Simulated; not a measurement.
Entries from a set of simulations; values are calculated unless marked as measured.

**Simulated STM of Pb(210)**

The cell holds 9 atoms: 9 Pb. Cell: a = 4.950 Å, b = 6.062 Å, c = 25.855 Å, α = 90.0°, β = 90.0°, γ = 114.1°. Vacuum lies along c.

```
Pb
1.0
     4.95000    0.00000    0.00000
    -2.47500    5.53427    0.00000
     0.00000    0.00000   25.85483
Pb
9
Direct
  0.10000 0.20000 0.32876
  0.80000 0.60000 0.37157
  0.50000 0.00000 0.41438
  0.20073 0.39759 0.45293
  0.90370 0.79791 0.50018
  0.60612 0.19839 0.54452
  0.30950 0.60026 0.58565
  0.01175 0.00645 0.62884
  0.71834 0.41395 0.66697
```

| Property | Result |
| --- | --- |
| method | plane-wave DFT, PBE-D3(BJ), built-in PAW; Tersoff-Hamann images (and 1 further level or step) |
| program | unnamed code |
| settings of one run | cutoff 420 eV, 14×12×1 k-mesh, Fermi-Dirac occupations, smearing width 0.05 eV, surface Pb(210), biases (-0.2, -0.7, -1.5, 0.2, 0.7, 1.5) V, heights (3, 5) Å |
| cost | 4 runs, 10 min in all on 4 threads of Arm Neoverse V1, shared host (the runs of this entry) |
| notes | The program’s warnings: xc potential rough in thin density. The in-plane cell was held at the value typed in, not relaxed. Spin-orbit coupling is left out, which matters for the bands of elements this heavy. |
| work function | 3.78 eV |
| filled states, sample bias -0.2 V, setpoint the mean density at 3 Å | corrugation 1.3 Å, highest over Pb |
| filled states, sample bias -0.2 V, setpoint the mean density at 5 Å | corrugation 0.60 Å, highest over Pb |
| filled states, sample bias -0.7 V, setpoint the mean density at 3 Å | corrugation 1.1 Å, highest over Pb |
| filled states, sample bias -0.7 V, setpoint the mean density at 5 Å | corrugation 0.44 Å, highest over Pb |
| filled states, sample bias -1.5 V, setpoint the mean density at 3 Å | corrugation 1.1 Å, highest over Pb |
| filled states, sample bias -1.5 V, setpoint the mean density at 5 Å | corrugation 0.46 Å, highest over Pb |
| empty states, sample bias +0.2 V, setpoint the mean density at 3 Å | corrugation 1.6 Å, highest over Pb |
| empty states, sample bias +0.2 V, setpoint the mean density at 5 Å | corrugation 0.56 Å, highest over Pb |
| empty states, sample bias +0.7 V, setpoint the mean density at 3 Å | corrugation 1.2 Å, highest over Pb |
| empty states, sample bias +0.7 V, setpoint the mean density at 5 Å | corrugation 0.48 Å, highest over Pb |
| empty states, sample bias +1.5 V, setpoint the mean density at 3 Å | corrugation 1.1 Å, highest over Pb |
| empty states, sample bias +1.5 V, setpoint the mean density at 5 Å | corrugation 0.43 Å, highest over Pb |

The bright spots lie over Pb in the filled states and over Pb in the empty states, with corrugations from 0.43 to 1.6 Å. Between 3 and 5 Å the density falls as exp(−2κz) with κ from 0.91 to 1.11 Å⁻¹, so the current drops by a factor of 6.1 to 9.2 per ångström.

[Logs are printed without paths, hosts, clocks, repeated set-up lines and the standing remarks that a program may print on its own settings, such as how far it seeks lower states.]

[Hosts, paths, dates, database ids (printed as entryN), source tags and the programs' standing remarks are cut or masked in the printed files.]
